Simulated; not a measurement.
**SnGe (model cell, started as rocksalt type): following an unstable mode**

Which phase does SnGe (model cell, started as rocksalt type) fall into along its unstable mode, and how much energy does it gain?

Program: an electronic-structure code. Level of theory: DFT PBEsol, scalar-relativistic, plane waves, PAW; PAW set soft_1. Results are calculated unless marked as measured.

Most raw output is cut from this account.

The structure was built from a prototype and need not be the compound's stable phase.

**1. The structure**

Symmetry: Fm-3m, No. 225, cubic system. The conventional cell has a = 5.704 Å, b = 5.704 Å, c = 5.704 Å, α = 90.00°, β = 90.00°, γ = 90.00°. Ge has 6 Sn at 2.85 Å nearest. Sn has 6 Ge at 2.85 Å nearest. Farther neighbours are not listed.

**2. The dispersion**

The cell comes from relaxations at this level that are not shown. Stability and thermal properties need the whole zone. Linear response on a 4×4×4 q mesh gives force constants as far as a supercell of that size would.

File input.yaml:

```yaml
crystal:
  lattice:
    - [0.0, 2.8520754066, 2.8520754066]
    - [2.8520754066, 0.0, 2.8520754066]
    - [2.8520754066, 2.8520754066, 0.0]
  atoms:
    - { symbol: Ge, position: [0.0, 0.0, 0.0] }
    - { symbol: Sn, position: [0.5, 0.5, 0.5] }
kpoints:
  mp_grid: { grid: [12, 12, 12] }
hamiltonian:
  xc: pbesol
  pseudopotentials: { kind: paw, paw: { folder: soft_1 }, xc_functional: pbe }
scf:
  occupations: { method: methfessel_paxton, width: 0.2 }
output:
  eigenvalues: true
phonons:
  method: dfpt
  qmesh: [4, 4, 4]
  temperatures: { t_max: 1000, t_step: 50 }
  qpath:
    path:
      - [[0.0, 0.0, 0.0], [0.5, 0.0, 0.5], [0.625, 0.25, 0.625]]
      - [[0.375, 0.375, 0.75], [0.0, 0.0, 0.0], [0.5, 0.5, 0.5], [0.5, 0.25, 0.75], [0.5, 0.0, 0.5]]
    npoints: 10
```

Started as:

```sh
$ dft run input.yaml --threads 4 --pin off --max-ram 10240MiB --backend cpu --events-out ev --progress --plain --runs-dir out
```

Run time: 4.5 min. Hardware: 4 threads of Arm Neoverse V2, shared host; peak memory 3.4 GiB; 18 min of CPU time.

Numbers from this step:

| Quantity | Value |
| --- | --- |
| volume per atom | 23.20 Å³ |
| gap on the k-mesh | 0 eV |
| sum-rule residual before enforcement | 1.48e-5 eV/Å² |
| lowest frequency on the path | -18.60 cm⁻¹ |
| point group | m-3m |
| highest frequency on the path or at a solved wavevector | 158.7 cm⁻¹ |
| highest optical mode at the zone centre (no LO-TO term) | 137.2 cm⁻¹ |
| lowest optical zone-centre mode | 137.2 cm⁻¹ |
| lowest mode on the q mesh (acoustic modes at Γ apart) | -11.47 cm⁻¹ |

Frequencies (cm⁻¹) solved at each irreducible wavevector; negative means imaginary. Frequencies by wavevector, by row:

| q in reciprocal lattice units | star | mode 1 | mode 2 | mode 3 | mode 4 | mode 5 | mode 6 |
| --- | --- | --- | --- | --- | --- | --- | --- |
| 0 0 0 | 1 | 0 | 0 | 0 | 137.2 | 137.2 | 137.2 |
| 0 0 0.25 | 8 | 57.2 | 57.2 | 77.8 | 102.5 | 102.5 | 108.7 |
| 0 0 -0.5 | 4 | 91.5 | 91.5 | 108.5 | 108.5 | 115.8 | 129.4 |
| 0 0.25 0.25 | 6 | 12.3 | 12.3 | 95.2 | 109 | 142.9 | 142.9 |
| 0 0.25 -0.5 | 24 | 56.1 | 68.4 | 74 | 126.3 | 133.5 | 148.8 |
| 0 0.25 -0.25 | 12 | 35.8 | 78.7 | 103.1 | 103.1 | 120.2 | 138.2 |
| 0 -0.5 -0.5 | 3 | -11.5 | -11.5 | 37.9 | 153.6 | 153.6 | 153.6 |
| 0.25 -0.5 -0.25 | 6 | 37.3 | 37.3 | 97.7 | 120.3 | 147.5 | 147.5 |

Interpolated from a 4×4×4 q mesh. Phonon branches along the path, in cm⁻¹:

| point | branch 1 | branch 2 | branch 3 | branch 4 | branch 5 | branch 6 |
| --- | --- | --- | --- | --- | --- | --- |
| Γ | 0 | 0 | 0 | 137 | 137 | 137 |
| halfway | 12 | 12 | 95 | 109 | 143 | 143 |
| X | -12 | -12 | 38 | 154 | 154 | 154 |
| halfway | 30 | 38 | 38 | 145 | 147 | 156 |
| U | 39 | 57 | 75 | 126 | 134 | 159 |
| jump to K | 39 | 57 | 75 | 126 | 134 | 159 |
| halfway | 30 | 81 | 89 | 92 | 110 | 126 |
| Γ | 0 | 0 | 0 | 137 | 137 | 137 |
| halfway | 57 | 57 | 78 | 102 | 102 | 109 |
| L | 92 | 92 | 109 | 109 | 116 | 129 |
| halfway | 66 | 70 | 99 | 111 | 138 | 140 |
| W | 37 | 37 | 98 | 120 | 148 | 148 |
| halfway | 16 | 39 | 65 | 139 | 143 | 157 |
| X | -12 | -12 | 38 | 154 | 154 | 154 |

Symmetry leaves 8 wavevectors to solve. The lowest mode among them, the acoustic zeros apart, lies at q = (0, -0.5, -0.5) and is imaginary, 11.5i cm⁻¹, so the energy falls along it. Between them the interpolated path dips to 19i cm⁻¹.

**3. The mode frozen in, largest atomic shift 0 Å**

The mode followed lies at q = (0, -0.5, -0.5) with frequency 11.5i cm⁻¹ and is 2-fold degenerate, the softest among the wavevectors solved. At small amplitude the distorted cell has space group no. 11 by a symmetry search on the positions. The undistorted cell that holds it gives the zero of energy on the same k mesh.

System of this step: SnGe (model cell, started as rocksalt type). The structure is cubic, space group Fm-3m (No. 225). The conventional cell has a = 5.704 Å, b = 5.704 Å, c = 5.704 Å, α = 90.00°, β = 90.00°, γ = 90.00°. Ge has 6 Sn at 2.85 Å nearest. Nearest to Sn lie 6 Ge at 2.85 Å. Farther neighbours are not listed.

input.yaml, the sections that differ from step 2:

```yaml
crystal:
  lattice:
    - [0.0, -2.8520754066, -2.8520754066]
    - [0.0, 2.8520754066, -2.8520754066]
    - [5.7041508132, 0.0, 0.0]
  atoms:
    - { symbol: Ge, position: [0.5, 0.5, 0.5] }
    - { symbol: Ge, position: [0.0, 0.0, 0.0] }
    - { symbol: Sn, position: [0.5, 0.5, 0.0] }
    - { symbol: Sn, position: [0.0, 0.0, 0.5] }
kpoints:
  mp_grid: { grid: [10, 10, 8] }
output:
  forces: true
  stress: true
  eigenvalues: true
# hamiltonian, scf: as in step 2
# phonons: removed
```

The job ended after 4 s (4 threads; peak memory 0.54 GiB).

This step gave:

```
pressure                         : 0.04817 GPa
energy from the undistorted cell : 0 meV/atom
```

The run ends at a pressure of 0.05 GPa.

**4. The mode frozen in, largest atomic shift 0.14 Å**

The atoms are moved along the unstable eigenvector, the largest shift by 0.14 Å, with the cell fixed.

input.yaml, the sections that differ from step 3:

```yaml
crystal:
  lattice:
    - [0.0, -2.8520754066, -2.8520754066]
    - [0.0, 2.8520754066, -2.8520754066]
    - [5.7041508132, 0.0, 0.0]
  atoms:
    - { symbol: Ge, position: [0.4877572065, 0.5324789747, 0.5] }
    - { symbol: Ge, position: [0.0122427935, -0.0324789747, 0.0] }
    - { symbol: Sn, position: [0.511942353, 0.4683180656, 0.0] }
    - { symbol: Sn, position: [-0.011942353, 0.0316819344, 0.5] }
# kpoints, hamiltonian, scf, output: as in step 3
```

Run time: 10 s. Hardware: 4 threads; peak memory 0.8 GiB.

Numbers from this step:

```yaml
pressure: -0.07984 GPa
energy_from_the_undistorted_cell: -0.236 meV/atom
```

The energy, extrapolated to zero smearing, is -0.24 meV/atom against the undistorted cell.

The run ends at a pressure of -0.08 GPa, with forces up to 0.0053 eV/Å.

**5. Energy along the mode, all amplitudes (two of the runs are shown above)**

An imaginary frequency means negative curvature, so the energy should fall and then rise again as anharmonic terms take over.

This step gave:

```
depth at the lowest point sampled  : 0.236 meV/atom
largest atomic shift at that point : 0.14 Å
```

The energy from the parent by largest atomic shift:

| largest atomic shift (Å) | energy from the parent (meV/atom) |
| --- | --- |
| 0.000 | 0 |
| 0.040 | -0.034 |
| 0.080 | -0.122 |
| 0.140 | -0.236 |
| 0.220 | 0.085 |
| 0.320 | 2.18 |
| 0.450 | 9.79 |

Displacement at unit largest shift by atom:

| atom | x (Å) | y (Å) | z (Å) | size |
| --- | --- | --- | --- | --- |
| Ge1 | 0.000 | 0.911 | -0.412 | 1.000 |
| Ge2 | 0.000 | -0.911 | 0.412 | 1.000 |
| Sn3 | 0.000 | -0.889 | 0.402 | 0.976 |
| Sn4 | 0.000 | 0.889 | -0.402 | 0.976 |

The lowest of the steps tried is at 0.14 Å, 0.236 meV/atom below the parent; the bottom of the well need not coincide with a step.

**6. Relaxing from the distorted cell**

Starting from the lowest point found, all atoms and the cell are let go, so that strain and other modes of the same symmetry can join in.

Edit input.yaml of step 4 so:

```diff
@@ -21 +21,6 @@
   eigenvalues: true
+relax:
+  adjacent_minimum: "off"
+  f_tol: 0.002
+  max_steps: 120
+  cell: { stress_tol: 0.03 }
```

It took 2 min on 4 threads; peak memory 0.86 GiB; 7.7 min of CPU time.

Step by step:

| step | energy less that of the first step (eV) | largest force component (eV/Å) | pressure (GPa) | volume (Å³) |
| --- | --- | --- | --- | --- |
| 1 | 0.0000 | 0.0050 | -0.08 | 92.80 |
| 2 | -0.0014 | 0.0090 | 0.10 | 92.54 |
| 3 | -0.0023 | 0.0095 | -0.03 | 92.68 |
| 4 | -0.0148 | 0.0297 | -0.40 | 92.45 |
| 5 | -0.0265 | 0.1006 | -0.58 | 91.66 |
| 6 | -0.0480 | 0.2074 | 0.70 | 89.26 |
| 7 | -0.0553 | 0.0775 | 0.38 | 90.07 |
| 8 | -0.0671 | 0.0485 | -0.21 | 90.67 |
| 9 | -0.0715 | 0.0324 | 0.08 | 90.26 |
| 10 | -0.0718 | 0.0078 | -0.09 | 90.44 |
| 11 | -0.0721 | 0.0007 | -0.01 | 90.35 |
| 12* | -0.0722 | 0.0004 | -0.01 | 90.35 |

Relaxation steps marked * repeat the geometry before them on a plane-wave basis chosen anew for their cell, so energy and pressure can jump there.

The run keeps the 4 symmetry operations that it works with, so distortions that break them were not tested.

| cell as run | before | after | change |
| --- | --- | --- | --- |
| a (Å) | 4.033 | 4.152 | +2.9 % |
| b (Å) | 4.033 | 4.153 | +3.0 % |
| c (Å) | 5.704 | 5.255 | -7.9 % |
| γ (°) | 90.00 | 94.28 | +4.8 % |
| volume (Å³/atom) | 23.20 | 22.59 | -2.6 % |

The atoms that moved most (Å, as changes of fractional coordinates times the final cell):

| atom | dx | dy | dz | length |
| --- | --- | --- | --- | --- |
| Ge1 | 0.000 | 0.695 | 0.057 | 0.698 |
| Ge2 | 0.000 | -0.695 | -0.057 | 0.698 |
| Sn3 | 0.000 | -0.518 | -0.056 | 0.521 |
| Sn4 | 0.000 | 0.518 | 0.056 | 0.521 |

The relaxed structure:

```xyz
4
Lattice="0.0000 -3.0435 -2.8243 0.0000 3.0441 -2.8250 5.2545 0.0000 0.0000" Properties=species:S:1:pos:R:3 pbc="T T T"
Ge    2.6273    0.8318   -2.8244
Ge    0.0000   -0.8315   -0.0002
Sn    0.0000   -0.6502   -2.8249
Sn    2.6273    0.6506    0.0002
```

Numbers from this step:

```
pressure        : -0.008250 GPa
volume per atom : 22.59 Å³
```

The distorted start has space group P2_1/m; the relaxation ends in Cmcm.

**7. The new phase in its own primitive cell**

The relaxed structure is symmetrised, reduced to its primitive cell and relaxed tightly, as its phonons need.

input.yaml, the sections that differ from step 6:

```yaml
crystal:
  lattice:
    - [2.8246394131, -3.0438007788, 0.0]
    - [2.8246394131, 3.0438007788, 0.0]
    - [0.0, 0.0, 5.2545320685]
  atoms:
    - { symbol: Ge, position: [0.3865317535, 0.6134682465, 0.25] }
    - { symbol: Ge, position: [0.6134682465, 0.3865317535, 0.75] }
    - { symbol: Sn, position: [0.1430783321, 0.8569216679, 0.75] }
    - { symbol: Sn, position: [0.8569216679, 0.1430783321, 0.25] }
relax:
  adjacent_minimum: "off"
  f_tol: 0.001
  max_steps: 60
  cell: { stress_tol: 0.01 }
# kpoints, hamiltonian, scf, output: as in step 6
```

Wall time 21 s (4 threads); peak memory 0.66 GiB.

Little changed from the start: no atom moved by 0.005 Å and no cell edge by 0.1 %.

This step gave:

| Item | Value |
| --- | --- |
| pressure | 0.002823 GPa |

The largest force component left is 0.54 meV/Å and the pressure is 0.003 GPa, within the tolerances set. The cell now holds 22.59 Å³/atom.

**8. Modes of the new phase, k-mesh 10×10×8**

A relaxed structure may still be a saddle point, so its zone-centre modes are computed. No field response is asked, since the mesh shows no gap.

input.yaml, the sections that differ from step 7:

```yaml
crystal:
  lattice:
    - [2.8240441527, -3.0448805973, 0.0]
    - [2.8240441527, 3.0448805973, 0.0]
    - [0.0, 0.0, 5.253145512]
  atoms:
    - { symbol: Ge, position: [0.3866947532, 0.6133052468, 0.25] }
    - { symbol: Ge, position: [0.6133052468, 0.3866947532, 0.75] }
    - { symbol: Sn, position: [0.1432074534, 0.8567925466, 0.75] }
    - { symbol: Sn, position: [0.8567925466, 0.1432074534, 0.25] }
output:
  eigenvalues: true
phonons:
  method: dfpt
# kpoints, hamiltonian, scf: as in step 7
# relax: removed
```

Wall time 71 s (4 threads); peak memory 1.7 GiB; 4.4 min of CPU time.

Numbers from this step:

| Property | Result |
| --- | --- |
| sum-rule residual before enforcement | 5.75e-5 eV/Å² |
| point group | mmm |
| highest optical mode at the zone centre (no LO-TO term) | 168.0 cm⁻¹ |
| lowest optical zone-centre mode | 33.56 cm⁻¹ |

Patterns of degenerate modes are one choice out of their space. Modes at Γ, with each element's share of the kinetic energy:

| mode | frequency (cm⁻¹) | symmetry | Ge % | Sn % |
| --- | --- | --- | --- | --- |
| 1 | 0.0 | acoustic | 38 | 62 |
| 2 | 0.0 | acoustic | 38 | 62 |
| 3 | 0.0 | acoustic | 38 | 62 |
| 4 | 33.6 | Ag | 49 | 51 |
| 5 | 40.8 | B1g | 33 | 67 |
| 6 | 78.5 | B3g | 55 | 45 |
| 7 | 94.4 | B1u | 62 | 38 |
| 8 | 112.3 | B2u | 62 | 38 |
| 9 | 116.3 | Ag | 51 | 49 |
| 10 | 125.2 | B3g | 45 | 55 |
| 11 | 161.7 | B3u | 62 | 38 |
| 12 | 168.0 | B1g | 67 | 33 |

Displacements in mode 4 (33.6 cm⁻¹), the largest set to 1:
```
Ge1  0.00  1.00  0.00
Ge2  0.00 -1.00  0.00
Sn3  0.00 -0.80  0.00
Sn4  0.00  0.80  0.00
```

Displacements in mode 6 (78.5 cm⁻¹), the largest set to 1:
```
Ge1  0.00  0.00  1.00
Ge2  0.00  0.00 -1.00
Sn3  0.00  0.00  0.71
Sn4  0.00  0.00 -0.71
```

Before it was imposed, the acoustic sum rule was missed by 5.7e-5 eV/Å². Small misses are needed for a sound result but don't prove that mesh and cutoff are converged. The lowest optical mode is real, 33.6 cm⁻¹.

**9. The phases reached**

The phases reached along the modes that were followed are set side by side.

Energies are those of the first relaxation, on the mesh of the frozen mode; space group, volume and gap are those of the last relaxation. Phases, by row:

| mode frozen in | space group | energy from parent (meV/atom) | volume (Å³/atom) | gap on mesh (eV) | lowest zone-centre optical mode (cm⁻¹) | largest shift (Å) |
| --- | --- | --- | --- | --- | --- | --- |
| parent | Fm-3m | 0 | 23.2 | 0 | – | – |
| q = (0, -0.5, -0.5), 11i cm⁻¹ | Pmmn | -2.15 | 22.99 | 0 | -18.7 | 0.374 |
| q = (0, -0.5, -0.5), 11i cm⁻¹ | Cmcm | -18.39 | 22.59 | 0 | 33.3 | 0.833 |
| q = (0, -0.5, -0.5), 11i cm⁻¹ | Cmcm | -18.39 | 22.59 | 0 | 33.6 | 0.831 |

**10. Outcome**

| Quantity | Value |
| --- | --- |
| unstable mode of the parent | q = (0, -0.5, -0.5), 12i cm⁻¹ |
| depth at the lowest point sampled | 0.236 meV/atom |
| largest atomic shift at that point | 0.14 Å |
| space group reached (within 0.01 Å) | Cmcm |
| energy gained over the parent (first relaxation, on the mesh of the frozen mode) | 18.4 meV/atom |
| volume per atom, phase reached | 22.6 Å³ |
| lowest optical zone-centre mode, phase reached | 33.6 cm⁻¹ |
| highest optical mode at the zone centre (no LO-TO term), phase reached | 168 cm⁻¹ |

What this shows: Along this mode the structure falls into Cmcm, 18.4 meV/atom below the parent. At the parent's cell the well is 0.236 meV/atom deep on the steps tried, with its lowest point at a shift of 0.14 Å. Relaxing atoms and cell changes the gain by +18.15 meV/atom against the lowest step (energies at zero smearing). Most of the total comes from this relaxation. The new phase has no imaginary mode at the zone centre of its cell; other wavevectors were not checked. How so shallow a well moves with the k mesh was not tested. Of the 3 patterns followed to their end from this parent, this one reaches the lowest energy. Each path keeps the symmetry of its pattern, so a lower phase may lie along a pattern not tried. With no gap, or one that is small against the smearing, the frequencies hang on the k mesh and the smearing, most of all near Kohn anomalies. Spin-orbit coupling is left out, which can matter for the heavy elements here. The PAW files were made for PBE and serve the other functionals too. The starting cell was built on a prototype and not taken from a measurement, so the phase need not exist.

[Logs are printed without paths, hosts, clocks, repeated set-up lines and the standing remarks that a program may print on its own settings, such as how far it seeks lower states.]

[Hosts, paths, dates, database ids (printed as entryN), source tags and the programs' standing remarks are cut or masked in the printed files.]
